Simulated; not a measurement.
# Electron–phonon scattering in Al (Fm-3m), part 2 of 3

Aim: how strongly do electrons couple to phonons in Al (Fm-3m), and what resistivity does that give?

DFT PBE, scalar-relativistic, plane waves, PAW.

So far. Step 2 (Relaxing cell and atoms): The largest force is now zero by symmetry and the largest stress component 0.0029 GPa, small enough for phonons. Step 3 (Phonons: q 2×2×2, k 8×8×8): Among the solved wavevectors the lowest mode, translations apart, is 141 cm⁻¹, so these are real on this k mesh. The relaxed cell has a = 4.044 Å (conventional setting).

## (4) Electron–phonon run: q 2×2×2, k 8×8×8, scattering 12×12×12

A first run on coarse meshes.

Contents of input.yaml:

```yaml
crystal:
  lattice:
    - [0.0, 2.0221356536, 2.0221356536]
    - [2.0221356536, 0.0, 2.0221356536]
    - [2.0221356536, 2.0221356536, 0.0]
  atoms:
    - { symbol: Al, position: [0.0, 0.0, 0.0] }
kpoints:
  mp_grid: { grid: [8, 8, 8] }
hamiltonian:
  xc: pbe
scf:
  occupations: { method: methfessel_paxton, width: 0.2 }
output:
  eigenvalues: true
phonons:
  method: dfpt
  qmesh: [2, 2, 2]
  temperatures: { t_max: 1000, t_step: 50 }
  qpath:
    path:
      - [[0.0, 0.0, 0.0], [0.5, 0.0, 0.5], [0.625, 0.25, 0.625]]
      - [[0.375, 0.375, 0.75], [0.0, 0.0, 0.0], [0.5, 0.5, 0.5], [0.5, 0.25, 0.75], [0.5, 0.0, 0.5]]
    npoints: 10
  electrical_resistivity:
    mesh: [12, 12, 12]
    temperatures: [20.0, 50.0, 80.0, 100.0, 150.0, 200.0, 273.0, 300.0, 400.0, 500.0, 600.0, 800.0]
  superconductivity: { mesh: [12, 12, 12], eliashberg_equations: false }
  electron_occupations: "off"
```

Started as:

```bash
$ dft run input.yaml --threads 4 --pin off --max-ram 10240MiB --backend cpu --events-out ev --progress --plain --runs-dir out
```

Numbers of over 12 decimals in the logs are rounded to 6 here.

The program printed:

```text
[...]
Crystal: 1 atoms, lattice volume = 16.537 Å³
Basis set: ecut = 420 eV, 331 PW (Γ), exchange–correlation on 40×40×40 points (8 copies of the dense FFT grid, shifted against one another)
Bands: 6, of which v1, the nominal top of the filled ones, is band 2 counted from 1 (1 counted from 0)
Symmetry: 48 space group operations
k-points: 29 of 512
[...]
SCF iter   1: F=—  HF=-537.497031 eV  |F-HF|=—  |Δ(HF+E_count)|=         —  Δρ=1.05e-3  dr2=1.61e-4  ethr=1.77e-3  ⟨swp⟩=4.6  Hψ=1424  notcnv=0
[...]
SCF iter   5: F=-537.497040 eV  HF=-537.497040 eV  |F-HF|=1.14e-13  |Δ(HF+E_count)|=  4.63e-11  S|Δr|=    0.00e0  Δρ=7.98e-8  dr2=9.49e-13  ethr=1.00e-12  ⟨swp⟩=5.9  Hψ=642  notcnv=0
SCF 1 converged in 5 iterations: F = -537.497040 eV  dr2 = 9.49e-13
[...]
SCF iter   1: F=—  HF=-537.497031 eV  |F-HF|=—  |Δ(HF+E_count)|=         —  Δρ=1.05e-3  dr2=1.61e-4  ethr=1.77e-3  ⟨swp⟩=4.6  Hψ=1424  notcnv=0
[...]
SCF iter   5: F=-537.497040 eV  HF=-537.497040 eV  |F-HF|=1.14e-13  |Δ(HF+E_count)|=  4.62e-11  S|Δr|=    0.00e0  Δρ=7.99e-8  dr2=9.46e-13  ethr=1.00e-12  ⟨swp⟩=2.1  Hψ=294  notcnv=0
SCF 2 converged in 5 iterations: F = -537.497040 eV  dr2 = 9.46e-13
[...]
SCF converged after 5 iterations
[...]
Free energy (F): -537.497040 eV
[...]
Internal energy: -537.496133 eV  (E = F + TS)
E sigma→0 (E₀):  -537.496813 eV
Entropy (-TS):   -0.000907 eV (-0.907 meV/atom)
Fermi energy:    7.959580 eV
[...]
--- Band table (eV; the first three rows and the last of 29) ---
[...]
ASR residual: 2.606e-5 → 0.000e0 eV/Å²; symmetrization residual: 7.402e-16 eV/Å²
  ASR residual per site (eV/Å²): 2.61e-5
  Γ frequencies (cm⁻¹): 0.00 0.00 0.00
--- Phonons (arbitrary-q DFPT): 3 irreducible q on the 2×2×2 mesh ---
[...]
interpolated dispersion: 62 rows × 3 modes
[...]
--- Electrical resistivity: potentials and phonons of a 2×2×2 supercell ---
  scattering by harmonic phonons alone, with no dipole-dipole term; scattering by other electrons, impurities, surfaces and spin disorder is left out, and so is spin–orbit coupling
  the resistivity is that of a variational response, whose dependence on the energy is improved iteratively
  at the Fermi level of each mesh (of a tensor a third of its trace):
           mesh   spin    states/(eV spin)  plasma energy (eV)         λ      λ_tr    ħω_log (meV)
       12×12×12                     0.1840             12.2434    0.4060    0.3285          24.589
          6×6×6                     0.1814             10.3995    0.3901    0.3303          25.681
          3×3×3                     0.3012             12.2090    0.5737    0.5564          28.087
  resistivity on the deck's mesh, µΩ·cm:
     T (K)       trace/3  mesh converged            xx            yy            zz    lowest order   relaxation time
     20.00     4.1037e-4              no     4.1037e-4     4.1037e-4     4.1037e-4       3.0662e-3         5.5696e-4
     50.00     4.9966e-2              no     4.9966e-2     4.9966e-2     4.9966e-2       8.4153e-2         5.1963e-2
     80.00     2.3900e-1              no     2.3900e-1     2.3900e-1     2.3900e-1       2.9657e-1         2.4604e-1
    100.00     4.1813e-1              no     4.1813e-1     4.1813e-1     4.1813e-1       4.7861e-1         4.4480e-1
    150.00     9.2114e-1              no     9.2114e-1     9.2114e-1     9.2114e-1       9.7521e-1          1.0516e0
    200.00      1.4272e0              no      1.4272e0      1.4272e0      1.4272e0        1.4741e0          1.6861e0
    273.00      2.1387e0              no      2.1387e0      2.1387e0      2.1387e0        2.1819e0          2.5788e0
    300.00      2.3951e0              no      2.3951e0      2.3951e0      2.3951e0        2.4387e0          2.8990e0
    400.00      3.3271e0              no      3.3271e0      3.3271e0      3.3271e0        3.3776e0          4.0575e0
    500.00      4.2474e0              no      4.2474e0      4.2474e0      4.2474e0        4.3098e0          5.1945e0
    600.00      5.1656e0              no      5.1656e0      5.1656e0      5.1656e0        5.2429e0          6.3244e0
    800.00      7.0058e0              no      7.0058e0      7.0058e0      7.0058e0        7.1151e0          8.5810e0
  mean free path at 20 K (of a tensor a third of its trace): 368537 nm by what each carries, 131944 by the Fermi surface alone
  Hall coefficient in a weak field at 20 K (a third of the trace): -8.737e-11 m³/C (as a tensor it moves by 4.4 % between the two finest meshes); by each state's relaxation time: -1.279e-10 m³/C; by a constant relaxation time: -1.801e-11 m³/C
[...]
the resistivity times a path that all electrons share, by the Fermi surface of the deck's mesh alone (a third of the trace): 5.415e-16 Ω·m²
  not converged in the mesh (λ; the resistivity at 20 K by 37.84 %; the resistivity at 50 K by 11.77 %; the resistivity at 80 K by 21.68 %; the resistivity at 100 K by 25.80 %; the resistivity at 150 K by 32.04 %; the resistivity at 200 K by 34.88 %; the resistivity at 273 K by 36.64 %; the resistivity at 300 K by 36.98 %; the resistivity at 400 K by 37.60 %; the resistivity at 500 K by 37.72 %; the resistivity at 60 [...]
  vibrations of 8 cells: unjudged by the run; compare a larger repeat
  the changes of the potential over all sites missed a rigid shift's by 0.00 % (the site terms' by 0.06 %)
  between the force constants' wavevectors the phonons are obtained by Fourier interpolation alone: phonons.electron_occupations is off
--- Superconductivity: potentials and phonons of a 2×2×2 supercell ---
  pairing by harmonic phonons, in the closed forms alone; spin fluctuations are left out, and so is spin–orbit coupling
           mesh         λ    ħω_log (meV)  μ* declared at (meV)
       12×12×12    0.4060          24.589               28.269
          6×6×6    0.3901          25.681               28.640
          3×3×3    0.5737          28.087               30.323
  λ by the species' shares of the modes' patterns: Al 0.4060
  transition temperature on the deck's mesh (K), isotropic and anisotropic, restricted to the Fermi surface (FSR) and over the full bandwidth (FBW), and the last with the density of states resolved in a narrower window:
        μ*   McMillan   Allen–Dynes      iso. FSR      iso. FBW    aniso. FSR    aniso. FBW  narrow window
      0.08      1.996         2.030             -             -             -             -              -
      0.10      1.303         1.324             -             -             -             -              -
      0.12      0.783         0.794             -             -             -             -              -
      0.13      0.583         0.592             -             -             -             -              -
      0.14      0.421         0.427             -             -             -             -              -
      0.16      0.195         0.197             -             -             -             -              -
      0.20      0.020         0.020             -             -             -             -              -
  not judged without the Eliashberg equations: between neighbouring meshes, the two finest first, λ moves by 3.93 % and 47.08 %
  vibrations of 8 cells: unjudged by the run; compare a larger repeat
[...]
```

It took 10 s on 4 threads of Intel Xeon Platinum 8375C at 2.90GHz (Ice Lake), shared host; peak memory 0.47 GiB; 34 s of CPU time.

This step gave:

| Quantity | Value |
| --- | --- |
| resistivity at 300 K | 2.395 μΩ cm |
| coupling constant λ | 0.406 |
| density of states at the Fermi level | 0.184 states/eV a spin and cell |
| log mean phonon energy ħω_log | 24.59 meV |
| transport coupling constant λ_tr | 0.3285, 0.3285, 0.3285 (xx, yy, zz) |
| Drude plasma energy | 12.24, 12.24, 12.24 eV (xx, yy, zz) |
| resistivity times mean free path | 5.415, 5.415, 5.415 × 10⁻¹⁶ Ω m² (xx, yy, zz) |
| second-moment phonon energy ħω₂ | 28.27 meV |
| coupling λ by branch | 0.093, 0.118, 0.195 (branches by rank of frequency) |

Phonon-limited, linearised Boltzmann equation on a 12x12x12 mesh. Resistivity, along x against temperature:

| temperature (K) | resistivity, along x (μΩ cm) |
| --- | --- |
| 20 | 4.1e-4 |
| 50 | 0.0500 |
| 80 | 0.239 |
| 100 | 0.418 |
| 150 | 0.921 |
| 200 | 1.43 |
| 273 | 2.14 |
| 300 | 2.40 |
| 400 | 3.33 |
| 500 | 4.25 |
| 600 | 5.17 |
| 800 | 7.01 |

By its own test the run is not converged in the mesh. λ = 0.406 and 2.40 μΩ cm at 300 K. The run's own test puts 37 % between its two finest meshes on the component of the resistivity at 300 K that moves most, so it is not converged.

## (5) Resistivity: q 3×3×3, k 9×9×9, scattering 16×16×16

The next rung changes the q mesh, which sets the reach of the force constants and couplings; the k mesh of the density and its response; the scattering mesh, which samples the Fermi surface; the phonon self-energy between the q points, now taken in.

input.yaml, the sections that differ from step 4:

```yaml
kpoints:
  mp_grid: { grid: [9, 9, 9] }
phonons:
  method: dfpt
  qmesh: [3, 3, 3]
  temperatures: { t_max: 1000, t_step: 50 }
  qpath:
    path:
      - [[0.0, 0.0, 0.0], [0.5, 0.0, 0.5], [0.625, 0.25, 0.625]]
      - [[0.375, 0.375, 0.75], [0.0, 0.0, 0.0], [0.5, 0.5, 0.5], [0.5, 0.25, 0.75], [0.5, 0.0, 0.5]]
    npoints: 10
  electrical_resistivity:
    mesh: [16, 16, 16]
    temperatures: [20.0, 50.0, 80.0, 100.0, 150.0, 200.0, 273.0, 300.0, 400.0, 500.0, 600.0, 800.0]
  superconductivity: { mesh: [16, 16, 16] }
# crystal, hamiltonian, scf, output: as in step 4
```

The program printed:

```text
[...]
Crystal: 1 atoms, lattice volume = 16.537 Å³
Basis set: ecut = 420 eV, 331 PW (Γ), exchange–correlation on 40×40×40 points (8 copies of the dense FFT grid, shifted against one another)
Bands: 6, of which v1, the nominal top of the filled ones, is band 2 counted from 1 (1 counted from 0)
Symmetry: 48 space group operations
k-points: 35 of 729
[...]
gaps at the Fermi level over the full bandwidth under μ* = 0.1, 0.341 K: 0.149 to 0.262 meV
[...]
not converged in the mesh (the transition temperature): between neighbouring meshes, the two finest first, λ moves by 0.09 % and 12.88 % and the anisotropic transition temperature over the full bandwidth at μ* = 0.13 by 9.07 % and 152.16 %; converged means that the two finest part by at most 2.00 % and 5.00 %
  vibrations of 27 cells: unjudged by the run; compare a larger repeat
[...]
[key lines of the parts left out:]
SCF converged after 5 iterations
Free energy (F): -537.472847 eV
Fermi energy:    7.881782 eV
```

Elapsed: 48 s, on 4 threads; peak memory 1.7 GiB; 2.9 min of CPU time.

This step gave:

```yaml
zero_point_energy: 0.03753 eV/cell
highest_frequency_solved_or_plainly_interpolated: 317.4 cm⁻¹
debye_temperature_second_moment: 392 K
resistivity_at_300_k: 2.403 μΩ cm
coupling_constant_lambda: 0.4131
density_of_states_at_the_fermi_level: 0.1908 states/eV a spin and cell
log_mean_phonon_energy_omega_log: 24.32 meV
transport_coupling_constant_lambda_tr: 0.3354, 0.3354, 0.3354 (xx, yy, zz)
drude_plasma_energy: 12.36, 12.36, 12.36 eV (xx, yy, zz)
resistivity_times_mean_free_path: 5.24, 5.24, 5.24 × 10⁻¹⁶ Ω m² (xx, yy, zz)
second_moment_phonon_energy_omega: 27.61 meV
coupling_lambda_by_branch: 0.0926, 0.121, 0.199 (branches by rank of frequency)
```

Eliashberg function α²F against phonon energy; read off at these points:

| phonon energy (meV) | α²F | α²F tr |
| --- | --- | --- |
| 2.0 | 2.0e-4 | 9.9e-5 |
| 4.0 | 0.00359 | 0.00189 |
| 6.0 | 0.00779 | 0.00579 |
| 8.0 | 0.0137 | 0.0107 |
| 10.0 | 0.0204 | 0.0179 |
| 12.0 | 0.0278 | 0.0261 |
| 14.0 | 0.0381 | 0.0370 |
| 16.0 | 0.0570 | 0.0589 |
| 18.0 | 0.125 | 0.160 |
| 20.0 | 0.152 | 0.177 |
| 22.0 | 0.183 | 0.194 |
| 24.0 | 0.228 | 0.217 |
| 26.0 | 0.149 | 0.114 |
| 28.0 | 0.183 | 0.128 |
| 30.0 | 0.213 | 0.142 |
| 31.6 | 0.231 | 0.145 |
| 32.0 | 0.199 | 0.120 |
| 34.0 | 0.318 | 0.193 |
| 35.6 | 0.686 | 0.416 |
| 36.0 | 0.658 | 0.398 |
| 38.0 | 0.211 | 0.127 |

Some states were left unconverged by the eigensolver. By its own test the run is not converged in the mesh. λ = 0.413 and 2.40 μΩ cm at 300 K, against 0.406 and 2.40 in the run with q 2×2×2, k 8×8×8, scattering 12×12×12 (+1.7 % and +0.3 %).

## (6) Resistivity: q 4×4×4, k 12×12×12, scattering 20×20×20

The next rung changes the q mesh, which sets the reach of the force constants and couplings; the k mesh of the density and its response; the scattering mesh, which samples the Fermi surface.

input.yaml, the sections that differ from step 5:

```yaml
kpoints:
  mp_grid: { grid: [12, 12, 12] }
phonons:
  method: dfpt
  qmesh: [4, 4, 4]
  temperatures: { t_max: 1000, t_step: 50 }
  qpath:
    path:
      - [[0.0, 0.0, 0.0], [0.5, 0.0, 0.5], [0.625, 0.25, 0.625]]
      - [[0.375, 0.375, 0.75], [0.0, 0.0, 0.0], [0.5, 0.5, 0.5], [0.5, 0.25, 0.75], [0.5, 0.0, 0.5]]
    npoints: 10
  electrical_resistivity:
    mesh: [20, 20, 20]
    temperatures: [20.0, 50.0, 80.0, 100.0, 150.0, 200.0, 273.0, 300.0, 400.0, 500.0, 600.0, 800.0]
  superconductivity: { mesh: [20, 20, 20] }
# crystal, hamiltonian, scf, output: as in step 5
```

The program printed:

```text
[...]
Crystal: 1 atoms, lattice volume = 16.537 Å³
Basis set: ecut = 420 eV, 331 PW (Γ), exchange–correlation on 40×40×40 points (8 copies of the dense FFT grid, shifted against one another)
Bands: 6, of which v1, the nominal top of the filled ones, is band 2 counted from 1 (1 counted from 0)
Symmetry: 48 space group operations
k-points: 72 of 1728
[...]
none_found: no transition down to 0.1 K
[...]
not converged in the mesh (λ, the transition temperature): between neighbouring meshes, the two finest first, λ moves by 5.45 % and 5.49 % and the anisotropic transition temperature over the full bandwidth at μ* = 0.13 by 44.96 % and 47.97 %; converged means that the two finest part by at most 2.00 % and 5.00 %
  vibrations of 64 cells: unjudged by the run; compare a larger repeat
[...]
[key lines of the parts left out:]
SCF converged after 5 iterations
Free energy (F): -537.509762 eV
Fermi energy:    7.785863 eV
```

Wall time 1.7 min (4 threads); peak memory 2.2 GiB.

Numbers from this step:

| Item | Value |
| --- | --- |
| zero point energy | 0.03829 eV/cell |
| highest frequency, solved or plainly interpolated | 341.6 cm⁻¹ |
| Debye temperature (second moment) | 399 K |
| resistivity at 300 K | 2.471 μΩ cm |
| coupling constant λ | 0.4343 |
| density of states at the Fermi level | 0.198 states/eV a spin and cell |
| log mean phonon energy ħω_log | 24.49 meV |
| transport coupling constant λ_tr | 0.3515, 0.3515, 0.3515 (xx, yy, zz) |
| Drude plasma energy | 12.48, 12.48, 12.48 eV (xx, yy, zz) |
| resistivity times mean free path | 5.088, 5.088, 5.088 × 10⁻¹⁶ Ω m² (xx, yy, zz) |
| second-moment phonon energy ħω₂ | 27.76 meV |
| coupling λ by branch | 0.0957, 0.126, 0.213 (branches by rank of frequency) |

By its own test the run is not converged in the mesh. λ = 0.434 and 2.47 μΩ cm at 300 K, against 0.413 and 2.40 in the run with q 3×3×3, k 9×9×9, scattering 16×16×16 (+5.1 % and +2.8 %). The run's own test puts 10 % between its two finest meshes on the component of the resistivity at 300 K that moves most, more than that change.

## (7) Electron–phonon run: q 6×6×6, k 18×18×18, scattering 24×24×24

The next rung changes the q mesh, which sets the reach of the force constants and couplings; the k mesh of the density and its response; the scattering mesh, which samples the Fermi surface.

input.yaml, the sections that differ from step 6:

```yaml
kpoints:
  mp_grid: { grid: [18, 18, 18] }
phonons:
  method: dfpt
  qmesh: [6, 6, 6]
  temperatures: { t_max: 1000, t_step: 50 }
  qpath:
    path:
      - [[0.0, 0.0, 0.0], [0.5, 0.0, 0.5], [0.625, 0.25, 0.625]]
      - [[0.375, 0.375, 0.75], [0.0, 0.0, 0.0], [0.5, 0.5, 0.5], [0.5, 0.25, 0.75], [0.5, 0.0, 0.5]]
    npoints: 10
  electrical_resistivity:
    mesh: [24, 24, 24]
    temperatures: [20.0, 50.0, 80.0, 100.0, 150.0, 200.0, 273.0, 300.0, 400.0, 500.0, 600.0, 800.0]
  superconductivity: { mesh: [24, 24, 24] }
# crystal, hamiltonian, scf, output: as in step 6
```

The program printed:

```text
[...]
Crystal: 1 atoms, lattice volume = 16.537 Å³
Basis set: ecut = 420 eV, 331 PW (Γ), exchange–correlation on 40×40×40 points (8 copies of the dense FFT grid, shifted against one another)
Bands: 6, of which v1, the nominal top of the filled ones, is band 2 counted from 1 (1 counted from 0)
Symmetry: 48 space group operations
k-points: 195 of 5832
[...]
0.14      0.768         0.780         0.653         0.653         0.725         0.725          0.725
      0.16      0.415         0.421         0.344         0.345         0.398         0.398          0.398
      0.20      0.073         0.074    none_found    none_found    none_found    none_found     none_found
  none_found: no transition down to 0.1 K
[...]
vibrations of 216 cells: unjudged by the run; compare a larger repeat
[...]
[key lines of the parts left out:]
SCF converged after 6 iterations
Free energy (F): -537.500228 eV
Fermi energy:    7.907628 eV
```

The job ended after 8.7 min (4 threads; peak memory 4.9 GiB).

Numbers from this step:

```yaml
zero_point_energy: 0.03794 eV/cell
highest_frequency_solved_or_plainly_interpolated: 315.9 cm⁻¹
debye_temperature_second_moment: 396 K
resistivity_at_300_k: 2.51 μΩ cm
coupling_constant_lambda: 0.4401
density_of_states_at_the_fermi_level: 0.2033 states/eV a spin and cell
log_mean_phonon_energy_omega_log: 24.2 meV
transport_coupling_constant_lambda_tr: 0.36, 0.36, 0.36 (xx, yy, zz)
drude_plasma_energy: 12.54, 12.54, 12.54 eV (xx, yy, zz)
resistivity_times_mean_free_path: 4.996, 4.996, 4.996 × 10⁻¹⁶ Ω m² (xx, yy, zz)
second_moment_phonon_energy_omega: 27.61 meV
coupling_lambda_by_branch: 0.098, 0.131, 0.211 (branches by rank of frequency)
```

Some states were left unconverged by the eigensolver. By its own test the run is not converged in the mesh. λ = 0.440 and 2.51 μΩ cm at 300 K, against 0.434 and 2.47 in the run with q 4×4×4, k 12×12×12, scattering 20×20×20 (+1.3 % and +1.6 %). The run's own test puts 7 % between its two finest meshes on the component of the resistivity at 300 K that moves most, more than that change. By the run's own test λ moves by 10 % between its two finest scattering meshes.

(Continued in part 3 of 3.)

[Logs are printed without paths, hosts, clocks, repeated set-up lines and the standing remarks that a program may print on its own settings, such as how far it seeks lower states.]

[Hosts, paths, dates, database ids (printed as entryN), source tags and the programs' standing remarks are cut or masked in the printed files.]
